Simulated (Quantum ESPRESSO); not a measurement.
# BN(110), H on both faces, stepped through the number of layers, part 8 of 10

Wanted: a table for BN(110), H on both faces against the number of layers, and what can be fitted to it.

Quantum ESPRESSO 7.5; plane-wave DFT, PBE, GBRV ultrasoft pseudopotentials.

So far. Step 10 (Band structure, 3 layers): Along this path the valence top lies at Γ and the conduction bottom at Γ. Step 11 (Relaxation with pw.x, 4 layers): The relaxation lowers the energy by 13 meV an atom.

### 13. Self-consistent run, 4 layers: field 0.1 V/Å

The input, m1.f1.in:

```
&control
  prefix = 'm1.f1'
  outdir = './out'
  pseudo_dir = './pseudo'
  calculation = 'scf'
  tprnfor = .true.
  tefield = .true.
  dipfield = .true.
/
&system
  ibrav = 0
  nat = 12
  ntyp = 3
  ecutwfc = 40
  ecutrho = 200
  occupations = 'smearing'
  smearing = 'fd'
  degauss = 0.002
  edir = 3
  emaxpos = 0.97
  eopreg = 0.04
  eamp = 0.00194469
  nbnd = 22
/
&electrons
  conv_thr = 1e-09
  mixing_beta = 0.4
  electron_maxstep = 120
  mixing_mode = 'plain'
  startingpot = 'file'
/
ATOMIC_SPECIES
  H   1.0080  h_pbe_v1.4.uspp.F.UPF
  B   10.8100  b_pbe_v1.4.uspp.F.UPF
  N   14.0070  n_pbe_v1.2.uspp.F.UPF
CELL_PARAMETERS angstrom
  3.62362632200000 0.00000000000000 0.00000000000000
  0.00000000000000 2.56232690000000 0.00000000000000
  0.00000000000000 0.00000000000000 21.77180105348630
ATOMIC_POSITIONS crystal
  H   0.823825171800 0.000000000000 0.363213791500
  H   0.409615435700 0.500000000000 0.375123436000
  B   -0.000532494100 0.000000000000 0.411254419300
  N   0.243818100900 0.500000000000 0.413630843400
  B   0.502267854600 0.500000000000 0.471000446400
  N   0.750329475200 0.000000000000 0.470225565500
  B   0.002267854600 0.000000000000 0.528999553600
  N   0.250329475200 0.500000000000 0.529774434500
  B   0.499467505900 0.500000000000 0.588745580700
  N   0.743818100900 0.000000000000 0.586369156600
  H   0.909615435700 0.000000000000 0.624876564000
  H   0.323825171800 0.500000000000 0.636786208500
K_POINTS automatic
  6 8 1 0 0 0
```

Launch:

```console
> cp -r out/m1.f0.save out/m1.f1.save
> OMP_NUM_THREADS=1 mpirun -n 4 pw.x -nk 2 -in m1.f1.in > m1.f1.out
```

Log:

```text
[banner, memory and clock lines left out]
Program PWSCF v.7.5 starts
[...]
number of electrons       =        36.00
     number of Kohn-Sham states=           22
     kinetic-energy cutoff     =      40.0000  Ry
     charge density cutoff     =     200.0000  Ry
[...]
number of k points=    26  Fermi-Dirac smearing, width (Ry)=  0.0020
[...]
Dense  grid:    65119 G-vectors     FFT dimensions: (  32,  24, 192)
[...]
The initial density is read from file :
[...]
negative rho (up, down):  4.736E-04 0.000E+00
[...]
Starting wfcs are   36 randomized atomic wfcs
[...]
negative rho (up, down):  4.732E-04 0.000E+00
[...]
estimated scf accuracy    <       0.00136476 Ry
[...]
negative rho (up, down):  4.732E-04 0.000E+00
[...]
estimated scf accuracy    <       0.00056592 Ry
[...]
negative rho (up, down):  4.733E-04 0.000E+00
[...]
estimated scf accuracy    <       0.00000762 Ry
[...]
negative rho (up, down):  4.733E-04 0.000E+00
[...]
estimated scf accuracy    <       0.00000319 Ry
[...]
negative rho (up, down):  4.734E-04 0.000E+00
[...]
estimated scf accuracy    <       0.00000008 Ry
[...]
negative rho (up, down):  4.734E-04 0.000E+00
[...]
estimated scf accuracy    <       0.00000006 Ry
[...]
negative rho (up, down):  4.734E-04 0.000E+00
[...]
estimated scf accuracy    <          8.0E-09 Ry
[...]
negative rho (up, down):  4.734E-04 0.000E+00
[...]
estimated scf accuracy    <          1.9E-09 Ry
[...]
negative rho (up, down):  4.734E-04 0.000E+00
[...]
Computed dipole along edir(3) :
        Dipole                0.0553 Ry au,          0.1406 Debye
        Dipole field          0.0005 Ry au,
        E field amplitude [Ha a.u.]:  1.9447E-03
        Potential amp.        0.1134 Ry
        Total length         39.4970 bohr
[...]
the Fermi energy is     0.8047 ev
!    total energy              =    -111.47918335 Ry
     estimated scf accuracy    <          1.7E-10 Ry
     smearing contrib. (-TS)   =       0.00000000 Ry
     internal energy E=F+TS    =    -111.47918335 Ry
[...]
one-electron contribution =   -1796.57781270 Ry
     hartree contribution      =     908.42896384 Ry
     xc contribution           =     -37.00098862 Ry
     ewald contribution        =     813.67084104 Ry
     electric field correction =      -0.00018691 Ry
     convergence has been achieved in   9 iterations
     negative rho (up, down):  4.734E-04 0.000E+00
[...]
Total force =     0.004244     Total SCF correction =     0.000051
[...]
```

It took 14 s on 4 MPI ranks of Arm Neoverse V2, shared host; peak memory 0.33 GiB; 55 s of CPU time.

Numbers from this step:

| Item | Value |
| --- | --- |
| free energy | -1516.7516 eV |
| Fermi energy | 0.8047 eV |
| dipole along the normal | 0.02927 e·Å |
| valence top, on the run's zero | -1.348 eV |
| conduction bottom, on the run's zero | 2.824 eV |
| gap by band count | 4.173 eV |

### 14. Relaxing the ions, 9 layers

System of this step: BN(110), H on both faces, 9 layers. The cell holds 22 atoms: 4 H, 9 B and 9 N. Cell: a = 3.624 Å, b = 2.562 Å, c = 28.178 Å, α = 90.0°, β = 90.0°, γ = 90.0°. It derives from BN. Vacuum lies along c.

The input, m6.relax.in:

```
&control
  prefix = 'm6.relax'
  outdir = './out'
  pseudo_dir = './pseudo'
  nstep = 80
  forc_conv_thr = 0.0006
  calculation = 'relax'
/
&system
  ibrav = 0
  nat = 22
  ntyp = 3
  ecutwfc = 40
  ecutrho = 200
  occupations = 'smearing'
  smearing = 'fd'
  degauss = 0.002
/
&electrons
  conv_thr = 1e-08
  mixing_beta = 0.4
  electron_maxstep = 120
  mixing_mode = 'plain'
/
&ions
/
ATOMIC_SPECIES
  H   1.0080  h_pbe_v1.4.uspp.F.UPF
  B   10.8100  b_pbe_v1.4.uspp.F.UPF
  N   14.0070  n_pbe_v1.2.uspp.F.UPF
CELL_PARAMETERS angstrom
  3.62362632200000 0.00000000000000 0.00000000000000
  0.00000000000000 2.56232690000000 0.00000000000000
  0.00000000000000 0.00000000000000 28.17761830348631
ATOMIC_POSITIONS crystal
  H   0.809140406900 0.000000000000 0.283418773247
  H   0.420183137200 0.500000000000 0.287179193211
  B   0.000000000000 0.000000000000 0.318130342146
  N   0.250000000000 0.500000000000 0.318130342146
  B   0.500000000000 0.500000000000 0.363597756609
  N   0.750000000000 0.000000000000 0.363597756609
  B   0.000000000000 0.000000000000 0.409065171073
  N   0.250000000000 0.500000000000 0.409065171073
  B   0.500000000000 0.500000000000 0.454532585536
  N   0.750000000000 0.000000000000 0.454532585536
  B   0.000000000000 0.000000000000 0.500000000000
  N   0.250000000000 0.500000000000 0.500000000000
  B   0.500000000000 0.500000000000 0.545467414464
  N   0.750000000000 0.000000000000 0.545467414464
  B   0.000000000000 0.000000000000 0.590934828927
  N   0.250000000000 0.500000000000 0.590934828927
  B   0.500000000000 0.500000000000 0.636402243391
  N   0.750000000000 0.000000000000 0.636402243391
  B   0.000000000000 0.000000000000 0.681869657854
  N   0.250000000000 0.500000000000 0.681869657854
  H   0.420183137200 0.500000000000 0.712820806789
  H   0.809140406900 0.000000000000 0.716581226753
K_POINTS automatic
  6 8 1 0 0 0
```

Launch:

```console
> OMP_NUM_THREADS=1 mpirun -n 4 pw.x -nk 2 -in m6.relax.in > m6.relax.out
```

Log:

```text
[banner, memory and clock lines left out]
Program PWSCF v.7.5 starts
[...]
Message from routine setup:
[...]
number of electrons       =        76.00
     number of Kohn-Sham states=           46
     kinetic-energy cutoff     =      40.0000  Ry
     charge density cutoff     =     200.0000  Ry
[...]
number of k points=    20  Fermi-Dirac smearing, width (Ry)=  0.0020
[...]
Dense  grid:    84309 G-vectors     FFT dimensions: (  32,  24, 240)
[...]
negative rho (up, down):  9.322E-05 0.000E+00
     Starting wfcs are   76 randomized atomic wfcs
[...]
negative rho (up, down):  1.316E-04 0.000E+00
[...]
estimated scf accuracy    <       2.33898878 Ry
[...]
negative rho (up, down):  2.609E-04 0.000E+00
[...]
estimated scf accuracy    <       0.24430356 Ry
[...]
negative rho (up, down):  3.676E-04 0.000E+00
[...]
estimated scf accuracy    <       0.06592015 Ry
[...]
negative rho (up, down):  4.386E-04 0.000E+00
[...]
estimated scf accuracy    <       0.00955920 Ry
[...]
negative rho (up, down):  4.691E-04 0.000E+00
[...]
estimated scf accuracy    <       0.00065650 Ry
[...]
negative rho (up, down):  4.900E-04 0.000E+00
[...]
estimated scf accuracy    <       0.00010537 Ry
[...]
negative rho (up, down):  5.015E-04 0.000E+00
[...]
estimated scf accuracy    <       0.00002163 Ry
[...]
negative rho (up, down):  5.085E-04 0.000E+00
[...]
estimated scf accuracy    <       0.00000149 Ry
[...]
negative rho (up, down):  5.124E-04 0.000E+00
[...]
estimated scf accuracy    <       0.00000133 Ry
[...]
negative rho (up, down):  5.147E-04 0.000E+00
[...]
estimated scf accuracy    <       0.00000002 Ry
[...]
negative rho (up, down):  5.161E-04 0.000E+00
[...]
estimated scf accuracy    <       0.00000002 Ry
[...]
negative rho (up, down):  5.181E-04 0.000E+00
[...]
the Fermi energy is     4.2569 ev
!    total energy              =    -245.01865939 Ry
     estimated scf accuracy    <          4.8E-10 Ry
     smearing contrib. (-TS)   =       0.00000000 Ry
     internal energy E=F+TS    =    -245.01865939 Ry
[...]
one-electron contribution =   -6203.50297050 Ry
     hartree contribution      =    3131.43474592 Ry
     xc contribution           =     -79.64968086 Ry
     ewald contribution        =    2906.69924604 Ry
     convergence has been achieved in  12 iterations
     negative rho (up, down):  5.181E-04 0.000E+00
[...]
Total force =     0.095133     Total SCF correction =     0.000022
[...]
negative rho (up, down):  5.221E-04 0.000E+00
[...]
negative rho (up, down):  5.216E-04 0.000E+00
[...]
estimated scf accuracy    <       0.00141669 Ry
[...]
negative rho (up, down):  5.227E-04 0.000E+00
[...]
estimated scf accuracy    <       0.00014434 Ry
[...]
negative rho (up, down):  5.235E-04 0.000E+00
[...]
estimated scf accuracy    <       0.00003332 Ry
[...]
negative rho (up, down):  5.242E-04 0.000E+00
[...]
estimated scf accuracy    <       0.00000529 Ry
[...]
negative rho (up, down):  5.247E-04 0.000E+00
[...]
estimated scf accuracy    <       0.00000044 Ry
[...]
negative rho (up, down):  5.250E-04 0.000E+00
[...]
estimated scf accuracy    <       0.00000008 Ry
[...]
negative rho (up, down):  5.255E-04 0.000E+00
[...]
the Fermi energy is     4.2547 ev
!    total energy              =    -245.02403102 Ry
     estimated scf accuracy    <          9.8E-09 Ry
     smearing contrib. (-TS)   =       0.00000000 Ry
     internal energy E=F+TS    =    -245.02403102 Ry
[...]
one-electron contribution =   -6200.70851157 Ry
     hartree contribution      =    3129.91635420 Ry
     xc contribution           =     -79.68218097 Ry
     ewald contribution        =    2905.45030733 Ry
     convergence has been achieved in   7 iterations
     negative rho (up, down):  5.255E-04 0.000E+00
[...]
Total force =     0.058678     Total SCF correction =     0.000158
[...]
negative rho (up, down):  5.241E-04 0.000E+00
[...]
negative rho (up, down):  5.185E-04 0.000E+00
[...]
estimated scf accuracy    <       0.00086739 Ry
[...]
negative rho (up, down):  5.183E-04 0.000E+00
[...]
estimated scf accuracy    <       0.00017181 Ry
[...]
negative rho (up, down):  5.202E-04 0.000E+00
[...]
estimated scf accuracy    <       0.00003841 Ry
[...]
negative rho (up, down):  5.219E-04 0.000E+00
[...]
estimated scf accuracy    <       0.00000383 Ry
[...]
negative rho (up, down):  5.230E-04 0.000E+00
[...]
estimated scf accuracy    <       0.00000059 Ry
[...]
negative rho (up, down):  5.235E-04 0.000E+00
[...]
estimated scf accuracy    <       0.00000003 Ry
[...]
negative rho (up, down):  5.243E-04 0.000E+00
[...]
the Fermi energy is     4.2907 ev
!    total energy              =    -245.02714899 Ry
     estimated scf accuracy    <          4.2E-09 Ry
     smearing contrib. (-TS)   =       0.00000000 Ry
     internal energy E=F+TS    =    -245.02714899 Ry
[...]
one-electron contribution =   -6204.22975003 Ry
     hartree contribution      =    3131.69766317 Ry
     xc contribution           =     -79.69362482 Ry
     ewald contribution        =    2907.19856269 Ry
     convergence has been achieved in   7 iterations
     negative rho (up, down):  5.243E-04 0.000E+00
[...]
Total force =     0.035661     Total SCF correction =     0.000107
[...]
negative rho (up, down):  5.223E-04 0.000E+00
[...]
negative rho (up, down):  5.196E-04 0.000E+00
[...]
estimated scf accuracy    <       0.00049474 Ry
[...]
negative rho (up, down):  5.207E-04 0.000E+00
[...]
estimated scf accuracy    <       0.00008986 Ry
[...]
negative rho (up, down):  5.222E-04 0.000E+00
[...]
estimated scf accuracy    <       0.00001602 Ry
[...]
negative rho (up, down):  5.235E-04 0.000E+00
[...]
estimated scf accuracy    <       0.00000244 Ry
[...]
negative rho (up, down):  5.244E-04 0.000E+00
[...]
estimated scf accuracy    <       0.00000035 Ry
[...]
negative rho (up, down):  5.249E-04 0.000E+00
[...]
estimated scf accuracy    <       0.00000004 Ry
[...]
negative rho (up, down):  5.252E-04 0.000E+00
[...]
estimated scf accuracy    <          4.2E-09 Ry
[...]
negative rho (up, down):  5.256E-04 0.000E+00
[...]
the Fermi energy is     4.2255 ev
!    total energy              =    -245.02866017 Ry
     estimated scf accuracy    <          8.2E-10 Ry
     smearing contrib. (-TS)   =       0.00000000 Ry
     internal energy E=F+TS    =    -245.02866017 Ry
[...]
one-electron contribution =   -6206.85760776 Ry
     hartree contribution      =    3132.94640094 Ry
     xc contribution           =     -79.70360929 Ry
     ewald contribution        =    2908.58615595 Ry
     convergence has been achieved in   8 iterations
     negative rho (up, down):  5.256E-04 0.000E+00
[...]
Total force =     0.024278     Total SCF correction =     0.000081
[...]
negative rho (up, down):  5.226E-04 0.000E+00
[...]
negative rho (up, down):  5.223E-04 0.000E+00
[...]
estimated scf accuracy    <       0.00021669 Ry
[...]
negative rho (up, down):  5.236E-04 0.000E+00
[...]
estimated scf accuracy    <       0.00004687 Ry
[...]
negative rho (up, down):  5.246E-04 0.000E+00
[...]
estimated scf accuracy    <       0.00000393 Ry
[...]
negative rho (up, down):  5.254E-04 0.000E+00
[...]
estimated scf accuracy    <       0.00000089 Ry
[...]
negative rho (up, down):  5.258E-04 0.000E+00
[...]
estimated scf accuracy    <       0.00000014 Ry
[...]
negative rho (up, down):  5.261E-04 0.000E+00
[...]
estimated scf accuracy    <       0.00000002 Ry
[...]
negative rho (up, down):  5.262E-04 0.000E+00
[...]
estimated scf accuracy    <          2.5E-09 Ry
[...]
negative rho (up, down):  5.265E-04 0.000E+00
[...]
the Fermi energy is     4.1915 ev
!    total energy              =    -245.02939400 Ry
     estimated scf accuracy    <          5.9E-10 Ry
     smearing contrib. (-TS)   =       0.00000000 Ry
     internal energy E=F+TS    =    -245.02939400 Ry
[...]
one-electron contribution =   -6210.22197514 Ry
     hartree contribution      =    3134.60050084 Ry
     xc contribution           =     -79.70654890 Ry
     ewald contribution        =    2910.29862920 Ry
     convergence has been achieved in   8 iterations
     negative rho (up, down):  5.265E-04 0.000E+00
[...]
Total force =     0.018008     Total SCF correction =     0.000063
[...]
negative rho (up, down):  5.240E-04 0.000E+00
[...]
negative rho (up, down):  5.242E-04 0.000E+00
[...]
estimated scf accuracy    <       0.00012349 Ry
[...]
negative rho (up, down):  5.252E-04 0.000E+00
[...]
estimated scf accuracy    <       0.00003206 Ry
[...]
negative rho (up, down):  5.259E-04 0.000E+00
[...]
estimated scf accuracy    <       0.00000665 Ry
[...]
negative rho (up, down):  5.264E-04 0.000E+00
[...]
estimated scf accuracy    <       0.00000067 Ry
[...]
negative rho (up, down):  5.266E-04 0.000E+00
[...]
estimated scf accuracy    <       0.00000012 Ry
[...]
negative rho (up, down):  5.268E-04 0.000E+00
[...]
estimated scf accuracy    <          9.3E-09 Ry
[...]
negative rho (up, down):  5.268E-04 0.000E+00
[...]
estimated scf accuracy    <          1.4E-09 Ry
[...]
negative rho (up, down):  5.269E-04 0.000E+00
[...]
the Fermi energy is     4.1548 ev
!    total energy              =    -245.03025959 Ry
     estimated scf accuracy    <          9.3E-11 Ry
     smearing contrib. (-TS)   =       0.00000000 Ry
     internal energy E=F+TS    =    -245.03025959 Ry
[...]
one-electron contribution =   -6216.74834339 Ry
     hartree contribution      =    3137.78347624 Ry
     xc contribution           =     -79.71076009 Ry
     ewald contribution        =    2913.64536765 Ry
     convergence has been achieved in   7 iterations
     negative rho (up, down):  5.251E-04 0.000E+00
[...]
Total force =     0.003244     Total SCF correction =     0.000011
[...]
negative rho (up, down):  5.252E-04 0.000E+00
[...]
negative rho (up, down):  5.251E-04 0.000E+00
[...]
estimated scf accuracy    <       0.00000253 Ry
[...]
negative rho (up, down):  5.250E-04 0.000E+00
[...]
estimated scf accuracy    <       0.00000051 Ry
[...]
negative rho (up, down):  5.249E-04 0.000E+00
[...]
estimated scf accuracy    <       0.00000005 Ry
[...]
negative rho (up, down):  5.249E-04 0.000E+00
[...]
estimated scf accuracy    <          9.6E-09 Ry
[...]
negative rho (up, down):  5.249E-04 0.000E+00
[...]
estimated scf accuracy    <          1.4E-09 Ry
[...]
negative rho (up, down):  5.249E-04 0.000E+00
[...]
estimated scf accuracy    <          1.9E-10 Ry
[...]
negative rho (up, down):  5.249E-04 0.000E+00
[...]
```

Run time: 5.2 min. Hardware: 4 MPI ranks; peak memory 0.47 GiB.

Relaxation path:

| step | energy less that of the first step (eV) | largest force (eV/Å) |
| --- | --- | --- |
| 1 | 0.0000 | 1.4647 |
| 2 | -0.0731 | 0.8849 |
| 3 | -0.1155 | 0.3024 |
| 4 | -0.1361 | 0.2551 |
| 5 | -0.1461 | 0.1978 |
| 6 | -0.1521 | 0.1290 |
| 7 | -0.1555 | 0.1048 |
| 8 | -0.1572 | 0.0670 |
| 9 | -0.1578 | 0.0245 |
| 10 | -0.1580 | 0.0165 |
| 11 | -0.1581 | 0.0262 |
| 12 | -0.1581 | 0.0279 |
| 13 | -0.1582 | 0.0236 |
| 14 | -0.1583 | 0.0110 |

The atoms that moved most (Å):

| atom | dx | dy | dz | length |
| --- | --- | --- | --- | --- |
| H22 | 0.050 | 0.000 | 0.077 | 0.092 |
| H1 | 0.050 | 0.000 | -0.077 | 0.092 |
| H2 | -0.043 | 0.000 | 0.070 | 0.082 |
| H21 | -0.043 | 0.000 | -0.070 | 0.082 |
| N20 | -0.024 | 0.000 | -0.039 | 0.045 |
| N4 | -0.024 | 0.000 | 0.039 | 0.045 |
| B3 | -0.003 | 0.000 | -0.010 | 0.011 |
| B19 | -0.003 | 0.000 | 0.010 | 0.011 |

The relaxation lowers the energy by 7 meV an atom.

Read from the output:

```
free energy  : -3333.8070 eV
Fermi energy : 4.160 eV
```

(Continued in part 9 of 10.)

[Logs are printed without paths, hosts, clocks, repeated set-up lines and the standing remarks that a program may print on its own settings, such as how far it seeks lower states.]

[Hosts, paths, dates, database ids (printed as entryN), source tags and the programs' standing remarks are cut or masked in the printed files.]

[Maps of the electrostatic potential energy from the unnamed code leave out the sawtooth potential of an applied field or a dipole correction, so their vacuum need not be flat; planar profiles and work functions include it.]
